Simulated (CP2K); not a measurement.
# Inner-shell spectrum of 2-aminoimidazole

Wanted: line positions and strengths at the N K edge of 2-aminoimidazole.

Program: CP2K 2026.2. Level of theory: linear-response TDDFT with core-valence separation, all-electron GAPW. Results are calculated unless marked as measured.

## Step 1: The structure

Bond lengths: N1–C2 1.340 Å, C2–N3 1.308 Å, N3–C4 1.372 Å, C4–C5 1.375 Å, C2–N6 1.367 Å, C5–N6 1.368 Å, N1–H7 1.013 Å, N1–H8 1.017 Å, C4–H9 1.082 Å, C5–H10 1.080 Å, N6–H11 1.008 Å. Angles: N1–C2–N3 127.5°, N1–C2–N6 121.2°, N3–C2–N6 111.4°, C2–N1–H7 119.5°, C2–N1–H8 113.6°, H7–N1–H8 111.7°, C2–N3–C4 105.4°, N3–C4–C5 110.8°, N3–C4–H9 121.2°, C5–C4–H9 128.0°, C4–C5–N6 104.7°, C4–C5–H10 132.7°, N6–C5–H10 122.6°, C2–N6–C5 107.7°.

## Step 2: Geometry

The start structure is a rough guess, built from the bonding pattern.

The input, run.inp:

```
&GLOBAL
  PROJECT mol
  RUN_TYPE GEO_OPT
  PRINT_LEVEL LOW
  PREFERRED_DIAG_LIBRARY SCALAPACK
&END GLOBAL
&MOTION
  &GEO_OPT
    OPTIMIZER BFGS
    MAX_ITER 60
    MAX_FORCE 6.0E-4
    MAX_DR 6.0E-3
    RMS_DR 3.0E-3
  &END GEO_OPT
&END MOTION
&FORCE_EVAL
  &DFT
    BASIS_SET_FILE_NAME BASIS_MOLOPT_UZH
    POTENTIAL_FILE_NAME POTENTIAL_UZH
    CHARGE 0
    &MGRID
      CUTOFF 320
      REL_CUTOFF 40
    &END MGRID
    &SCF
      EPS_SCF 1.0E-6
      MAX_SCF 60
    &END SCF
    &XC
      &XC_FUNCTIONAL PBE
      &END XC_FUNCTIONAL
    &END XC
  &END DFT
  &SUBSYS
    &CELL
      ABC 12 12 12
      PERIODIC XYZ
    &END CELL
    &TOPOLOGY
      &CENTER_COORDINATES
      &END CENTER_COORDINATES
    &END TOPOLOGY
    &COORD
      N     1.913000   -0.066100    0.464800
      C     0.606700   -0.192700    0.195900
      N    -0.083200   -1.300000    0.107000
      C    -1.365900   -0.909000   -0.184400
      C    -1.450600    0.460500   -0.271400
      N    -0.180700    0.903800   -0.022400
      H     2.438900    0.689800    0.042400
      H     2.422700   -0.945700    0.428500
      H    -2.158200   -1.635000   -0.312500
      H    -2.271900    1.132600   -0.472600
      H     0.129100    1.861900    0.024700
    &END COORD
    &KIND N
      BASIS_SET TZV2P-MOLOPT-PBE-GTH-q5
      POTENTIAL GTH-PBE-q5
    &END KIND
    &KIND C
      BASIS_SET TZV2P-MOLOPT-PBE-GTH-q4
      POTENTIAL GTH-PBE-q4
    &END KIND
    &KIND H
      BASIS_SET TZV2P-MOLOPT-PBE-GTH-q1
      POTENTIAL GTH-PBE-q1
    &END KIND
  &END SUBSYS
&END FORCE_EVAL
```

The run is started by

```bash
> OMP_NUM_THREADS=2 cp2k.psmp -i run.inp -o run.out
```

Numbers of over 12 decimals in the logs are rounded to 6 here.

The program printed:

```text
 [... set-up and first SCF ...]
    16 DIIS/Diag.  0.10E-05    0.9     0.00000085       -49.8666850447 -2.18E-11
  *** SCF run converged in    16 steps ***
  Electronic density on regular grids:        -32.0000000003       -0.0000000003
  Core density on regular grids:               31.9999999981       -0.0000000019
  Total charge density on r-space grids:       -0.0000000022
  Total charge density g-space grids:          -0.0000000022
  Overlap energy of the core charge distribution:               1.82614e-06
[...]
Total charge density on r-space grids:       -0.0000000017
  Total charge density g-space grids:          -0.0000000017
  Overlap energy of the core charge distribution:               1.59365e-06
  Self energy of the core charge distribution:               -121.569200
  Core Hamiltonian energy:                                     37.063032
  Hartree energy:                                              49.268683
  Exchange-correlation energy:                                -14.634091
  Total energy:                                               -49.871575
 ENERGY| Total FORCE_EVAL ( QS ) energy [hartree]            -49.871575
```

The job ended after 5.1 min (2 threads of Arm Neoverse V2, shared host; peak memory 1 GiB).

The optimisation converged. Bond lengths (Å): N1–C2 1.397, C2–N3 1.324, C2–N6 1.372, N3–C4 1.389, C4–C5 1.372, C5–N6 1.395, N–H 1.013 to 1.019, C–H 1.083 to 1.085.

## Step 3: N K edge, PBEh(45%), aug-cc-pVDZ

One atom of each bonding pattern is excited: N1 (bonded to C and 2 H), N3 (bonded to 2 C) and N6 (bonded to 2 C and H).

The input, run.inp:

```
&GLOBAL
  PROJECT mol
  RUN_TYPE ENERGY
  PRINT_LEVEL LOW
  PREFERRED_DIAG_LIBRARY SCALAPACK
&END GLOBAL
&FORCE_EVAL
  &DFT
    BASIS_SET_FILE_NAME EMSL_BASIS_SETS
    POTENTIAL_FILE_NAME POTENTIAL
    AUTO_BASIS RI_XAS MEDIUM
    CHARGE 0
    &MGRID
      CUTOFF 300
      REL_CUTOFF 50
      NGRIDS 5
    &END MGRID
    &QS
      METHOD GAPW
    &END QS
    &POISSON
      PERIODIC NONE
      PSOLVER WAVELET
    &END POISSON
    &SCF
      SCF_GUESS ATOMIC
      EPS_SCF 1.0E-07
      MAX_SCF 60
    &END SCF
    &XC
      &XC_FUNCTIONAL
        &HYB_GGA_XC_PBEH
          _BETA 0.45
        &END HYB_GGA_XC_PBEH
      &END XC_FUNCTIONAL
      &HF
        FRACTION 0.45
        &MEMORY
          MAX_MEMORY 4800
        &END MEMORY
      &END HF
    &END XC
    &XAS_TDP
      &DONOR_STATES
        DEFINE_EXCITED BY_INDEX
        ATOM_LIST 1 3 6
        STATE_TYPES 1s 1s 1s
        N_SEARCH 6
        LOCALIZE
      &END DONOR_STATES
      TAMM_DANCOFF T
      N_EXCITED 30
      GRID N 150 200
      &KERNEL
        RI_REGION 3
        &XC_FUNCTIONAL
          &HYB_GGA_XC_PBEH
            _BETA 0.45
          &END HYB_GGA_XC_PBEH
        &END XC_FUNCTIONAL
        &EXACT_EXCHANGE
          FRACTION 0.45
        &END EXACT_EXCHANGE
      &END KERNEL
    &END XAS_TDP
    &LOCALIZE
    &END LOCALIZE
  &END DFT
  &SUBSYS
    &CELL
      ABC 13 13 13
      PERIODIC NONE
    &END CELL
    &TOPOLOGY
      &CENTER_COORDINATES
      &END CENTER_COORDINATES
    &END TOPOLOGY
    &COORD
      N     1.974459   -0.048407    0.472121
      C     0.618201   -0.161461    0.155694
      N    -0.079302   -1.285625    0.114767
      C    -1.388074   -0.888906   -0.130795
      C    -1.475490    0.475679   -0.248993
      N    -0.173061    0.937676   -0.061853
      H     2.510172    0.510248   -0.191270
      H     2.384235   -0.977432    0.554243
      H    -2.186686   -1.617930   -0.218578
      H    -2.297670    1.149013   -0.456671
      H     0.113216    1.907145    0.011335
    &END COORD
    &KIND N
      BASIS_SET aug-cc-pVDZ
      POTENTIAL ALL
    &END KIND
    &KIND C
      BASIS_SET aug-cc-pVDZ
      POTENTIAL ALL
    &END KIND
    &KIND H
      BASIS_SET aug-cc-pVDZ
      POTENTIAL ALL
    &END KIND
  &END SUBSYS
&END FORCE_EVAL
```

The program printed:

```text
[banner, memory and clock lines left out]
 [... set-up lines ...]
 [... banner ...]
 TOTAL NUMBERS AND MAXIMUM NUMBERS
  Total number of            - Atomic kinds:                                   3
                             - Atoms:                                         11
                             - Shell sets:                                    73
                             - Shells:                                        79
                             - Primitive Cartesian functions:                137
                             - Cartesian basis functions:                    195
                             - Spherical basis functions:                    183
  Maximum angular momentum of the orbital basis functions:                     2
 SCF PARAMETERS         Density guess:                                    ATOMIC
                        max_scf:                                              60
                        max_scf_history:                                       0
                        max_diis:                                              4
                        eps_scf:                                        1.00E-07
                        eps_scf_history:                                0.00E+00
                        eps_diis:                                       1.00E-01
                        eps_eigval:                                     1.00E-05
                        level_shift [a.u.]:                             0.000000
                        Mixing method:                           DIRECT_P_MIXING
                        No outer SCF
 Extrapolation method: initial_guess
 Number of electrons:                                                         44
 Number of occupied orbitals:                                                 22
 Number of molecular orbitals:                                                22
 Number of orbital functions:                                                183
 Number of independent orbital functions:                                    183
 SCF WAVEFUNCTION OPTIMIZATION
  Step     Update method      Time    Convergence         Total energy    Change
     1 P_Mix/Diag. 0.40E+00   11.6     0.40479014      -283.2940018012 -2.83E+02
     2 P_Mix/Diag. 0.40E+00    2.5     0.22675811      -282.2766927058  1.02E+00
     3 P_Mix/Diag. 0.40E+00    2.6     0.13764460      -281.8069619891  4.70E-01
     4 P_Mix/Diag. 0.40E+00    2.6     0.08393287      -281.5795166405  2.27E-01
     5 DIIS/Diag.  0.71E-02    2.6     0.08336070      -281.4632882876  1.16E-01
     6 DIIS/Diag.  0.44E-02    2.6     0.01366307      -281.3188243690  1.44E-01
     7 DIIS/Diag.  0.38E-02    2.6     0.00810788      -281.3188557165 -3.13E-05
     8 DIIS/Diag.  0.20E-02    2.6     0.00397608      -281.3188776797 -2.20E-05
     9 DIIS/Diag.  0.19E-03    2.6     0.00028733      -281.3188899482 -1.23E-05
    10 DIIS/Diag.  0.15E-03    2.6     0.00008724      -281.3188900233 -7.51E-08
    11 DIIS/Diag.  0.41E-04    2.5     0.00002157      -281.3188900431 -1.98E-08
    12 DIIS/Diag.  0.20E-04    2.5     0.00000894      -281.3188900447 -1.61E-09
    13 DIIS/Diag.  0.42E-05    2.5     0.00000240      -281.3188900451 -3.91E-10
    14 DIIS/Diag.  0.19E-05    2.5     0.00000166      -281.3188900452 -2.47E-11
    15 DIIS/Diag.  0.90E-06    2.5     0.00000048      -281.3188900452 -3.75E-12
    16 DIIS/Diag.  0.49E-06    2.6     0.00000028      -281.3188900452 -1.42E-12
    17 DIIS/Diag.  0.26E-06    2.6     0.00000017      -281.3188900452 -2.84E-13
    18 DIIS/Diag.  0.12E-06    2.6     0.00000006      -281.3188900452  0.00E+00
  *** SCF run converged in    18 steps ***
  Electronic density on regular grids:        -32.7745265574       11.2254734426
  Core density on regular grids:               44.0000000000       -0.0000000000
  Hard and soft densities (Lebedev):         -217.9847609106     -206.7592871790
  Total Rho_soft + Rho1_hard - Rho1_soft      -44.0000002889
  Total charge density (r-space):              -0.0000002889
  Total Rho_soft + Rho0_soft (g-space):        -0.0000003508
  Overlap energy of the core charge distribution:               5.62212e-06
  Self energy of the core charge distribution:               -237.789340
  Core Hamiltonian energy:                                    -41.677254
  Hartree energy:                                              87.798603
  Exchange-correlation energy:                                 -8.939122
  Hartree-Fock Exchange energy:                               -16.712396
  GAPW| Exc from hard and soft atomic rho1:                   -12.924335
  GAPW| local Eh = 1 center integrals:                        -51.075050
  Total energy:                                              -281.318890
  !===========================================================================!
  !                              XAS TDP                                      !
  !    Starting TDDFPT driven X-rays absorption spectroscopy calculations     !
  !===========================================================================!
  # Create and initialize the XAS_TDP environment
 LOCALIZE| The spread relative to a set of orbitals is computed
 LOCALIZE| Orbitals to be localized: Those with index between          1 and        6
 LOCALIZE| Spread defined by the Berry phase operator
 LOCALIZE| Optimal unitary transformation generated by Jacobi algorithm
  XAS_TDP| Reference calculation: Restricted Closed-Shell Kohn-Sham
  XAS_TDP| Tamm-Dancoff Approximation (TDA): On
  XAS_TDP| Transition Dipole Representation: VELOCITY
  XAS_TDP| EPS_PGF_XAS: 1.0E-05 (= EPS_PGF_ORB)
  XAS_TDP| EPS_FILTER: 1.0E-10
  XAS_TDP| Radial Grid(s) Info: Kind,  na,  nr
                                   N, 150, 200
  XAS_TDP| RI Region's Radius:  3.00 Ang
  XAS_TDP| XC Kernel Functional(s) used for the kernel:
 [... set-up lines ...]
  XAS_TDP| Exact Exchange Kernel: Yes
  EXACT_EXCHANGE| Scale: 0.450
  EXACT_EXCHANGE| Potential : Coulomb
  EXACT_EXCHANGE| EPS_SCREENING: 1.0E-08
  XAS_TDP| Overlap matrix occupation:  1.00
  # Localizing core orbitals for better identification
    Spread Functional     sum_in -w_i ln(|z_in|^2)    sum_in w_i(1-|z_in|^2)
                          sum_in w_i(1-|z_in|^2)/n
    Initial Spread (Berry) :                 0.5216463259        0.5211330626
                                             0.0868555104
    Localization by iterative Jacobi rotation
    Localization  for spin   1 converged in      2 iterations
    Spread Functional     sum_in -w_i ln(|z_in|^2)    sum_in w_i(1-|z_in|^2)
                          sum_in w_i(1-|z_in|^2)/n
    Total Spread (Berry) :                   0.5079794490        0.5074984678
                                             0.0845830780
  # Diagonalize localized MOs wrt the KS matrix in the subspace of each excited
    atom for better donor state identification.
  # Assign the relevant subset of the    6  lowest energy MOs to excited atoms
                    Associated    Associated        Distance to   MO spread (Ang^2)
  Spin  MO index    atom index     atom kind    MO center (Ang)   -w_i ln(|z_ij|^2)
     1         1             6             N          1.562E-05           1.986E-02
     1         2             1             N          1.269E-04           1.985E-02
     1         3             3             N          1.854E-04           1.985E-02
  # Integrating the xc kernel on the atomic grids ...
      Excited atom, natoms in RI_REGION:
                 1                    7
                 3                    8
                 6                    9
  # Computing the RI 3-center Coulomb integrals ...
  # Computing the RI 3-center Exchange integrals for batch    1(/   2) of 2 atoms of kind: N
  # Start of calculations for donor state of type 1s for atom   3 of kind N
    The following localized MO(s) have been associated with the donor state(s)
    based on the overlap with the components of a minimal STO basis:
                                             Spin   MO index     overlap(sum)
                                                1          3          0.99277
    The next best overlap for spin 1 is 0.00000 for MO with index    1
    Mulliken population analysis retricted to the associated MO(s) yields:
                                                  Spin  MO index     charge
                                                     1         3      0.993
    Calculations done:
    First singlet XAS excitation energy (eV):                396.302878
  # Start of calculations for donor state of type 1s for atom   6 of kind N
    The following localized MO(s) have been associated with the donor state(s)
    based on the overlap with the components of a minimal STO basis:
                                             Spin   MO index     overlap(sum)
                                                1          1          0.99243
    The next best overlap for spin 1 is 0.00000 for MO with index    1
    Mulliken population analysis retricted to the associated MO(s) yields:
                                                  Spin  MO index     charge
                                                     1         1      0.992
    Calculations done:
    First singlet XAS excitation energy (eV):                398.685309
  # Computing the RI 3-center Exchange integrals for batch    2(/   2) of 1 atoms of kind: N
  # Start of calculations for donor state of type 1s for atom   1 of kind N
    The following localized MO(s) have been associated with the donor state(s)
    based on the overlap with the components of a minimal STO basis:
                                             Spin   MO index     overlap(sum)
                                                1          2          0.99332
    The next best overlap for spin 1 is 0.00000 for MO with index    1
    Mulliken population analysis retricted to the associated MO(s) yields:
                                                  Spin  MO index     charge
                                                     1         2      0.993
    Calculations done:
    First singlet XAS excitation energy (eV):                398.086946
  !===========================================================================!
  !     End of TDDFPT driven X-rays absorption spectroscopy calculations      !
  !===========================================================================!
 ENERGY| Total FORCE_EVAL ( QS ) energy [hartree]           -281.318890
```

Wall time 68 s (2 threads); peak memory 1.8 GiB.

183 basis functions. The leading line of an atom is its first one with 35 % of the strongest within 2.5 eV of its lowest line over the strength cut. The first lines with a strength over 0.0015, states within 0.01 eV together:

```tsv
atom	energy (eV)	states	strength, one atom
N1 (bonded to C and 2 H)	398.09	1	0.0092
	399.06	1	0.0198
	399.44	1	0.0089
	399.77	1	0.0095
	400.42	1	0.0042
	400.74	1	0.0043
	401.08	1	0.0033
N3 (bonded to 2 C)	396.30	1	0.0481
	398.75	1	0.0022
	400.57	1	0.0025
	400.90	1	0.0024
	400.95	1	0.0037
	401.37	1	0.0051
	401.61	1	0.0034
N6 (bonded to 2 C and H)	398.69	1	0.0303
	399.03	1	0.0152
	400.55	1	0.0031
	400.96	1	0.0023
	401.79	1	0.0016
	401.92	1	0.0024
	402.42	1	0.0036
```

On this uncorrected scale the thresholds (GW2X ionisation energy less its shift, from the run below) lie at N1 400.9, N3 399.7 and N6 401.9 eV; lines above them are discretised continuum.

Broadened with Gaussians of full width 0.5 eV, alike atoms added (oscillator strength per eV; rows of zeros left out):

```tsv
E (eV)	sum	N1	N3	N6
395.75	0.003	0.000	0.003	0.000
396.00	0.033	0.000	0.033	0.000
396.25	0.088	0.000	0.088	0.000
396.50	0.059	0.000	0.059	0.000
396.75	0.010	0.000	0.010	0.000
397.75	0.005	0.005	0.000	0.000
398.00	0.018	0.016	0.002	0.000
398.25	0.023	0.013	0.003	0.007
398.50	0.048	0.004	0.004	0.040
398.75	0.085	0.013	0.006	0.066
399.00	0.089	0.038	0.004	0.047
399.25	0.057	0.036	0.002	0.018
399.50	0.033	0.028	0.002	0.003
399.75	0.027	0.024	0.003	0.000
400.00	0.014	0.011	0.002	0.000
400.25	0.012	0.008	0.002	0.002
400.50	0.025	0.012	0.007	0.006
400.75	0.034	0.015	0.013	0.006
401.00	0.044	0.022	0.016	0.006
401.25	0.046	0.025	0.016	0.005
401.50	0.045	0.017	0.022	0.007
401.75	0.067	0.028	0.030	0.009
402.00	0.058	0.026	0.024	0.008
402.25	0.038	0.009	0.016	0.013
402.50	0.063	0.006	0.020	0.037
402.75	0.066	0.009	0.015	0.042
403.00	0.043	0.015	0.005	0.023
403.25	0.052	0.026	0.003	0.023
403.50	0.056	0.030	0.005	0.021
403.75	0.056	0.033	0.008	0.016
404.00	0.056	0.026	0.016	0.013
404.25	0.037	0.007	0.015	0.014
```

(Part 1 of 2 ends here.)

[Banner, clock and machine lines of the logs are left out without a mark of their own.]

[Logs are printed without paths, hosts, clocks, repeated set-up lines and the standing remarks that a program may print on its own settings, such as how far it seeks lower states.]

[Hosts, paths, dates, database ids (printed as entryN), source tags and the programs' standing remarks are cut or masked in the printed files.]
